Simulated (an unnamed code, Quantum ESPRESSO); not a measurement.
# Band edges of honeycomb GeS, 1 layer under strain, part 2 of 2

Wanted: deformation of the bands of honeycomb GeS, 1 layer, driven from Python.

Quantum ESPRESSO 7.5; plane-wave DFT, PBE, GBRV ultrasoft pseudopotentials; geometry by the unnamed code with PAW datasets.

So far. Step 2 (Relaxation with the unnamed code): Little changed from the start: no atom moved by 0.005 Å and no cell edge by 0.1 %.

## 3. The script

Under ESM bc1 levels count from the vacuum, or from the mean of the two vacuum levels where the sheet has a dipole, so band edges at unlike strains can be compared.

Level of this step: plane-wave DFT, PBE, GBRV ultrasoft pseudopotentials (Quantum ESPRESSO 7.5).

File run.py:

```python
import json
import numpy as np
from ase import Atoms
from ase.calculators.espresso import Espresso, EspressoProfile

profile = EspressoProfile(command='mpirun -n 2 pw.x -nk 2', pseudo_dir='../pseudo')
pseudopotentials = {'Ge': 'ge_pbe_v1.4.uspp.F.UPF', 'S': 's_pbe_v1.4.uspp.F.UPF'}
system = {'ecutwfc': 40, 'ecutrho': 200, 'occupations': 'smearing', 'smearing': 'fd', 'degauss': 0.002}


def calculator(name, kpts, **extra):
    data = dict(control=dict(tprnfor=True, verbosity='high', disk_io='none'),
                system=system | extra,
                electrons=dict(conv_thr=1e-09, mixing_beta=0.4, mixing_mode='plain',
                               electron_maxstep=100))
    return Espresso(profile=profile, directory=name, pseudopotentials=pseudopotentials, kpts=kpts, input_data=data)


def centre(atoms):
    z = atoms.positions[:, 2]
    atoms.positions[:, 2] -= (z.max() + z.min()) / 2  # ESM wants the slab about z = 0
    return atoms

sheet = Atoms(
    ['S', 'Ge'],
    scaled_positions=[
        [0.6666666667, 0.3333333333, 0.4585913745],
        [0.3333333333, 0.6666666667, 0.5414086255]],
    cell=[
        [3.490568804076, 0.000000000000, 0.000000000000],
        [-1.745284402038, 3.022921257987, 0.000000000000],
        [0.000000000000, 0.000000000000, 16.360000000000]],
    pbc=True)

rows = []
for strain in [-0.03, -0.015, 0.0, 0.015, 0.03]:
    atoms = sheet.copy()
    atoms.set_cell(sheet.cell.array * [[1 + strain], [1 + strain], [1]], scale_atoms=True)
    atoms = centre(atoms)
    atoms.calc = calculator(f's{strain:+.3f}', (12, 12, 1), assume_isolated='esm', esm_bc='bc1', nbnd=14)
    energy = atoms.get_potential_energy()
    levels = np.array([atoms.calc.get_eigenvalues(kpt=i) for i in range(len(atoms.calc.get_ibz_k_points()))])
    top, bottom = levels[:, 9].max(), levels[:, 10].min()
    direct = (levels[:, 10] - levels[:, 9]).min()
    rows.append([strain, energy, top, bottom, direct])
    print(f'strain {strain:+.3f}: E = {energy:.5f} eV, valence top {top:.3f}, conduction bottom {bottom:.3f}, '
          f'gap {bottom - top:.3f}, least direct gap {direct:.3f} eV')

x, energy, top, bottom, direct = np.array(rows).T
area = np.linalg.norm(np.cross(*sheet.cell[:2]))
stiffness = np.polyfit(x, energy, 2)[0] / area * 16.0218  # C11 + C12, heights clamped
print(f'valence and conduction edges move by {np.polyfit(x, top, 1)[0]:.2f} and {np.polyfit(x, bottom, 1)[0]:.2f} eV per unit biaxial strain')
print(f'C11 + C12 with clamped heights: {stiffness:.1f} N/m')
json.dump(dict(rows=rows, stiffness=stiffness), open('result.json', 'w'))
```

On the command line:

```console
> OMP_NUM_THREADS=1 python run.py
```

What it wrote:

```text
strain -0.030: E = -3235.11919 eV, valence top -6.228, conduction bottom -3.652, gap 2.575, least direct gap 2.776 eV
strain -0.015: E = -3235.14705 eV, valence top -6.202, conduction bottom -3.658, gap 2.544, least direct gap 2.752 eV
strain +0.000: E = -3235.15556 eV, valence top -6.178, conduction bottom -3.661, gap 2.517, least direct gap 2.730 eV
strain +0.015: E = -3235.14693 eV, valence top -6.147, conduction bottom -3.666, gap 2.481, least direct gap 2.709 eV
strain +0.030: E = -3235.12310 eV, valence top -6.104, conduction bottom -3.672, gap 2.432, least direct gap 2.688 eV
valence and conduction edges move by 2.02 and -0.32 eV per unit biaxial strain
C11 + C12 with clamped heights: 58.1 N/m
```

The input that ASE wrote for the first run, and its log:

```
&CONTROL
   verbosity        = 'high'
   tprnfor          = .true.
   disk_io          = 'none'
   pseudo_dir       = '../pseudo'
/
&SYSTEM
   nbnd             = 14
   ecutwfc          = 40
   ecutrho          = 200
   occupations      = 'smearing'
   degauss          = 0.002
   smearing         = 'fd'
   assume_isolated  = 'esm'
   esm_bc           = 'bc1'
   ntyp             = 2
   nat              = 2
   ibrav            = 0
/
&ELECTRONS
   electron_maxstep = 100
   conv_thr         = 1e-09
   mixing_mode      = 'plain'
   mixing_beta      = 0.4
/
&IONS
/
&CELL
/
&FCP
/
&RISM
/
ATOMIC_SPECIES
S 32.06 s_pbe_v1.4.uspp.F.UPF
Ge 72.63 ge_pbe_v1.4.uspp.F.UPF

K_POINTS automatic
12 12 1  0 0 0

CELL_PARAMETERS angstrom
3.38585173995372 0.00000000000000 0.00000000000000
-1.69292586997686 2.93223362024739 0.00000000000000
0.00000000000000 0.00000000000000 16.36000000000000

ATOMIC_POSITIONS angstrom
S 1.6929258701 0.9774112067 -0.6774451132  
Ge -0.0000000002 1.9548224136 0.6774451132
```

```text
Program PWSCF v.7.5 starts
[citation notice left out]

     Parallel version (MPI & OpenMP), running on       2 processor cores
     Number of MPI processes:                 2
     Threads/MPI process:                     1

     MPI processes distributed on     1 nodes
[... 1 line left out ...]

Warning: card &CELL ignored
Warning: card &FCP ignored
Warning: card &RISM ignored

     Current dimensions of program PWSCF are:
     Max number of different atomic species (ntypx) = 10
     Max number of k-points (npk) =  40000
     Max angular momentum in pseudopotentials (lmaxx) =  4
     Message from routine setup:
     using ibrav=0 with symmetry is DISCOURAGED, use correct ibrav instead

     K-points division:     npool     =       2
     Subspace diagonalization in iterative solution of the eigenvalue problem:
     a serial algorithm will be used

     G-vector sticks info
     --------------------
     sticks:   dense  smooth     PW     G-vecs:    dense   smooth      PW
     Sum         559     451    139                52321    37391    6267

     Using Slab Decomposition

     bravais-lattice index     =            0
     lattice parameter (alat)  =       6.3983  a.u.
     unit-cell volume          =    1096.0905 (a.u.)^3
     number of atoms/cell      =            2
     number of atomic types    =            2
     number of electrons       =        20.00
     number of Kohn-Sham states=           14
     kinetic-energy cutoff     =      40.0000  Ry
     charge density cutoff     =     200.0000  Ry
     scf convergence threshold =      1.0E-09
     mixing beta               =       0.4000
     number of iterations used =            8  plain     mixing
     Exchange-correlation=  SLA  PW   PBX  PBC
                           (   1   4   3   4   0   0   0)

     Effective Screening Medium Method
     =================================
     Boundary Conditions: Vacuum-Slab-Vacuum
     total charge in unit cell        =   0.0000
     grid points for fit at edges     =        4

[... 10 lines left out ...]
     PseudoPot. # 1 for S  read from file:
     ../pseudo/s_pbe_v1.4.uspp.F.UPF
     Pseudo is Ultrasoft + core correction, Zval =  6.0
     Generated by new atomic code, or converted to UPF format
     Using radial grid of  907 points,  6 beta functions with:
                l(1) =   0
                l(2) =   0
                l(3) =   1
                l(4) =   1
                l(5) =   2
                l(6) =   2
     Q(r) pseudized with  8 coefficients,  rinner =    1.300   1.300   1.300
                                                       1.300   1.300

     PseudoPot. # 2 for Ge read from file:
     ../pseudo/ge_pbe_v1.4.uspp.F.UPF
     Pseudo is Ultrasoft + core correction, Zval = 14.0
     Generated by new atomic code, or converted to UPF format
     Using radial grid of  873 points,  6 beta functions with:
                l(1) =   0
[... 407 lines left out ...]

[... 1 line left out ...]

     total energy              =    -237.77689593 Ry
     estimated scf accuracy    <       0.00000002 Ry

     iteration # 16     ecut=    40.00 Ry     beta= 0.40
[... 1 line left out ...]

[... 1 line left out ...]
------------------
[... 1 line left out ...]

     negative rho (up, down):  3.253E-05 0.000E+00

[... 1 line left out ...]

     End of self-consistent calculation

          k = 0.0000 0.0000 0.0000 (  4683 PWs)   bands (ev):

   -29.6644 -29.6644 -29.5929 -29.5929 -29.5837 -20.1699 -12.5737  -6.6532
    -6.4806  -6.4806  -2.6809  -0.6553  -0.6551  -0.6029

     occupation numbers
     1.0000   1.0000   1.0000   1.0000   1.0000   1.0000   1.0000   1.0000
     1.0000   1.0000   0.0000   0.0000   0.0000   0.0000

[... 108 lines left out ...]

     the Fermi energy is    -5.0678 ev

!    total energy              =    -237.77689593 Ry
     estimated scf accuracy    <          9.4E-10 Ry
     smearing contrib. (-TS)   =       0.00000000 Ry
     internal energy E=F+TS    =    -237.77689593 Ry

     The total energy is F=E-TS. E is the sum of the following terms:
     one-electron contribution =     110.39737543 Ry
     hartree contribution      =     -48.61271989 Ry
     xc contribution           =     -66.69354478 Ry
     ewald contribution        =    -232.86800670 Ry

     convergence has been achieved in  16 iterations

     negative rho (up, down):  3.253E-05 0.000E+00

     Forces acting on atoms (cartesian axes, Ry/au):

     atom    1 type  1   force =     0.00000000    0.00000000   -0.01699219
     atom    2 type  2   force =     0.00000000    0.00000000    0.01702479
     The non-local contrib.  to forces
     atom    1 type  1   force =     0.00000000    0.00000000    0.27517885
     atom    2 type  2   force =    -0.00000000    0.00000000   -0.99957665
     The ionic contribution  to forces
     atom    1 type  1   force =    -0.00000000    0.00000000  -25.72436688
     atom    2 type  2   force =     0.00000000   -0.00000000   25.72436688
     The local contribution  to forces
     atom    1 type  1   force =    -0.00000000    0.00000000   25.44692717
     atom    2 type  2   force =     0.00000008   -0.00000004  -24.71883571
     The core correction contribution to forces
     atom    1 type  1   force =     0.00000000   -0.00000000   -0.01464229
     atom    2 type  2   force =     0.00000001   -0.00000001    0.01114585
     The Hubbard contrib.    to forces
     atom    1 type  1   force =     0.00000000    0.00000000    0.00000000
     atom    2 type  2   force =     0.00000000    0.00000000    0.00000000
     The SCF correction term to forces
     atom    1 type  1   force =     0.00000000   -0.00000000   -0.00008904
     atom    2 type  2   force =     0.00000000   -0.00000000   -0.00007557

     Total force =     0.024054     Total SCF correction =     0.000117
     Message from routine punch:
     Nothing written, as per user request (disk_io='none')

[... 1 line left out ...]

[... 1 line left out ...]

[... 1 line left out ...]

[... 3 lines left out ...]

[... 1 line left out ...]

[... 2 lines left out ...]

[... 1 line left out ...]

[... 1 line left out ...]

=------------------------------------------------------------------------------=
   JOB DONE.
=------------------------------------------------------------------------------=
```

Read from the output:

- biaxial stiffness: 58.10 N/m

The band edge from the vacuum level by biaxial strain:

```
biaxial strain (%)  valence top (eV)  conduction bottom (eV)
             -3.00             -6.23                   -3.65
             -1.50             -6.20                   -3.66
              0.00             -6.18                   -3.66
              1.50             -6.15                   -3.67
              3.00             -6.10                   -3.67
```

Table of gap by biaxial strain:

```
biaxial strain (%)  on the mesh (eV)  least direct (eV)
             -3.00              2.58               2.78
             -1.50              2.54               2.75
              0.00              2.52               2.73
              1.50              2.48               2.71
              3.00              2.43               2.69
```

Energy over the lowest against biaxial strain:

```
biaxial strain (%)  energy over the lowest (meV)
             -3.00                          36.4
             -1.50                          8.51
              0.00                             0
              1.50                          8.63
              3.00                          32.5
```

## 4. Running the series: vdW-DF-cx, GBRV ultrasoft

Level of this step: plane-wave DFT, vdW-DF-cx, GBRV ultrasoft pseudopotentials made under PBE (Quantum ESPRESSO 7.5). input_dft overrides the functional of the files.

run.py is the input of step 3 with these lines changed:

```diff
@@ -7,3 +7,3 @@
 pseudopotentials = {'Ge': 'ge_pbe_v1.4.uspp.F.UPF', 'S': 's_pbe_v1.4.uspp.F.UPF'}
-system = {'ecutwfc': 40, 'ecutrho': 200, 'occupations': 'smearing', 'smearing': 'fd', 'degauss': 0.002}
+system = {'ecutwfc': 40, 'ecutrho': 200, 'input_dft': 'vdw-df-cx', 'occupations': 'smearing', 'smearing': 'fd', 'degauss': 0.002}
```

On the command line:

```console
> OMP_NUM_THREADS=1 python run.py
```

What it wrote:

```text
strain -0.030: E = -3219.18148 eV, valence top -6.340, conduction bottom -3.741, gap 2.599, least direct gap 2.790 eV
strain -0.015: E = -3219.19096 eV, valence top -6.312, conduction bottom -3.751, gap 2.561, least direct gap 2.766 eV
strain +0.000: E = -3219.18198 eV, valence top -6.285, conduction bottom -3.760, gap 2.526, least direct gap 2.744 eV
strain +0.015: E = -3219.15630 eV, valence top -6.249, conduction bottom -3.765, gap 2.484, least direct gap 2.723 eV
strain +0.030: E = -3219.11515 eV, valence top -6.203, conduction bottom -3.768, gap 2.435, least direct gap 2.702 eV
valence and conduction edges move by 2.25 and -0.45 eV per unit biaxial strain
C11 + C12 with clamped heights: 56.9 N/m
```

This step gave:

- biaxial stiffness: 56.86 N/m

The band edge from the vacuum level by biaxial strain:

```
biaxial strain (%)  valence top (eV)  conduction bottom (eV)
             -3.00             -6.34                   -3.74
             -1.50             -6.31                   -3.75
              0.00             -6.29                   -3.76
              1.50             -6.25                   -3.77
              3.00             -6.20                   -3.77
```

Gap against biaxial strain:

```
biaxial strain (%)  on the mesh (eV)  least direct (eV)
             -3.00              2.60               2.79
             -1.50              2.56               2.77
              0.00              2.53               2.74
              1.50              2.48               2.72
              3.00              2.44               2.70
```

Table of energy over the lowest by biaxial strain:

```
biaxial strain (%)  energy over the lowest (meV)
             -3.00                          9.47
             -1.50                             0
              0.00                          8.98
              1.50                          34.7
              3.00                          75.8
```

## 5. The script, with ecutrho = 20

Another try, with an input changed as a hurried user might.

Level of this step: plane-wave DFT, PBE, GBRV ultrasoft pseudopotentials (Quantum ESPRESSO 7.5).

run.py is the input of step 3 with these lines changed:

```diff
@@ -7,3 +7,3 @@
 pseudopotentials = {'Ge': 'ge_pbe_v1.4.uspp.F.UPF', 'S': 's_pbe_v1.4.uspp.F.UPF'}
-system = {'ecutwfc': 40, 'ecutrho': 200, 'occupations': 'smearing', 'smearing': 'fd', 'degauss': 0.002}
+system = {'ecutwfc': 40, 'ecutrho': 20, 'occupations': 'smearing', 'smearing': 'fd', 'degauss': 0.002}
 
@@ -14,3 +14,3 @@
                 electrons=dict(conv_thr=1e-09, mixing_beta=0.4, mixing_mode='plain',
-                               electron_maxstep=100))
+                               electron_maxstep=60))
     return Espresso(profile=profile, directory=name, pseudopotentials=pseudopotentials, kpts=kpts, input_data=data)
@@ -35,3 +35,3 @@
 rows = []
-for strain in [-0.03, -0.015, 0.0, 0.015, 0.03]:
+for strain in [-0.03, -0.015, 0.0]:
     atoms = sheet.copy()
```

On the command line:

```console
> OMP_NUM_THREADS=1 python run.py
```

What it wrote:

```text
subprocess.CalledProcessError: the calculator's command failed
```

The input that ASE wrote for the run that failed, and its log:

```
&CONTROL
   verbosity        = 'high'
   tprnfor          = .true.
   disk_io          = 'none'
   pseudo_dir       = '../pseudo'
/
&SYSTEM
   nbnd             = 14
   ecutwfc          = 40
   ecutrho          = 20
   occupations      = 'smearing'
   degauss          = 0.002
   smearing         = 'fd'
   assume_isolated  = 'esm'
   esm_bc           = 'bc1'
   ntyp             = 2
   nat              = 2
   ibrav            = 0
/
&ELECTRONS
   electron_maxstep = 60
   conv_thr         = 1e-09
   mixing_mode      = 'plain'
   mixing_beta      = 0.4
/
&IONS
/
&CELL
/
&FCP
/
&RISM
/
ATOMIC_SPECIES
S 32.06 s_pbe_v1.4.uspp.F.UPF
Ge 72.63 ge_pbe_v1.4.uspp.F.UPF

K_POINTS automatic
12 12 1  0 0 0

CELL_PARAMETERS angstrom
3.38585173995372 0.00000000000000 0.00000000000000
-1.69292586997686 2.93223362024739 0.00000000000000
0.00000000000000 0.00000000000000 16.36000000000000

ATOMIC_POSITIONS angstrom
S 1.6929258701 0.9774112067 -0.6774451132  
Ge -0.0000000002 1.9548224136 0.6774451132
```

```text
Program PWSCF v.7.5 starts
[citation notice left out]

     Parallel version (MPI & OpenMP), running on       2 processor cores
     Number of MPI processes:                 2
     Threads/MPI process:                     1

     MPI processes distributed on     1 nodes
[... 1 line left out ...]

Warning: card &CELL ignored
Warning: card &FCP ignored
Warning: card &RISM ignored

     Current dimensions of program PWSCF are:
     Max number of different atomic species (ntypx) = 10
     Max number of k-points (npk) =  40000
     Max angular momentum in pseudopotentials (lmaxx) =  4

 %%%%%%%%%%%%%%%%%%%%%%%%%%%%%%%%%%%%%%%%%%%%%%%%%%%%%%%%%%%%%%%%%%%%%%%%%%%%%%
     Error in routine set_cutoff (1):
     ecutrho <= ecutwfc?!?
 %%%%%%%%%%%%%%%%%%%%%%%%%%%%%%%%%%%%%%%%%%%%%%%%%%%%%%%%%%%%%%%%%%%%%%%%%%%%%%

     stopping ...
```

The program refused the input before any cycle.

The fault put into the input: a density cutoff under four times the waves' (ecutrho = 20).

ecutrho can't lie under ecutwfc; four times for norm-conserving files and more for ultrasoft ones is the rule.

## 6. A check by hand

Under equal strain ε in the plane, E = A (C11 + C12) ε². From the points at ±1.5 %: d²E/dε² = (8.51 + 8.63 − 2 × 0.00) meV / 0.015² = 76 eV, and 76/(2 × 10.552 Å²) × 16.02 = 58 N/m.

## 7. What came out

| Quantity | Value |
| --- | --- |
| C11 + C12, heights clamped, PBE, GBRV ultrasoft | 58 N/m |
| gap on the mesh at zero strain, PBE, GBRV ultrasoft | 2.52 eV |
| valence top below the mean of the two vacuum levels at zero strain, PBE, GBRV ultrasoft | 6.18 eV |
| shift of the valence top per unit biaxial strain, PBE, GBRV ultrasoft | 2.0 eV |
| shift of the conduction bottom per unit biaxial strain, PBE, GBRV ultrasoft | -0.3 eV |
| C11 + C12, heights clamped, vdW-DF-cx, GBRV ultrasoft (made under PBE) | 57 N/m |
| gap on the mesh at zero strain, vdW-DF-cx, GBRV ultrasoft (made under PBE) | 2.53 eV |
| valence top below the mean of the two vacuum levels at zero strain, vdW-DF-cx, GBRV ultrasoft (made under PBE) | 6.29 eV |
| shift of the valence top per unit biaxial strain, vdW-DF-cx, GBRV ultrasoft (made under PBE) | 2.2 eV |
| shift of the conduction bottom per unit biaxial strain, vdW-DF-cx, GBRV ultrasoft (made under PBE) | -0.5 eV |

The sheet's biaxial stiffness comes to 58 N/m and its gap at zero strain to 2.52 eV (PBE, GBRV ultrasoft). From −3 % to +3 % the gap on the mesh goes from 2.58 to 2.43 eV; it is indirect at every strain. Heights are clamped under strain, which makes a sheet with several atomic planes too stiff. Zero strain is the PBE cell; under vdW-DF-cx the energy is lowest near -1.5 %, so its stiffness is taken away from its own minimum. Semilocal gaps are too small. The sheet carries a dipole, so the two faces have unlike vacuum levels and the zero lies between them. Spin-orbit coupling is left out; depending on the atoms that carry the levels of interest, it can split and shift them by some tens of meV.

[Logs are printed without paths, hosts, clocks, repeated set-up lines and the standing remarks that a program may print on its own settings, such as how far it seeks lower states.]

[Hosts, paths, dates, database ids (printed as entryN), source tags and the programs' standing remarks are cut or masked in the printed files.]

[Maps of the electrostatic potential energy from the unnamed code leave out the sawtooth potential of an applied field or a dipole correction, so their vacuum need not be flat; planar profiles and work functions include it.]
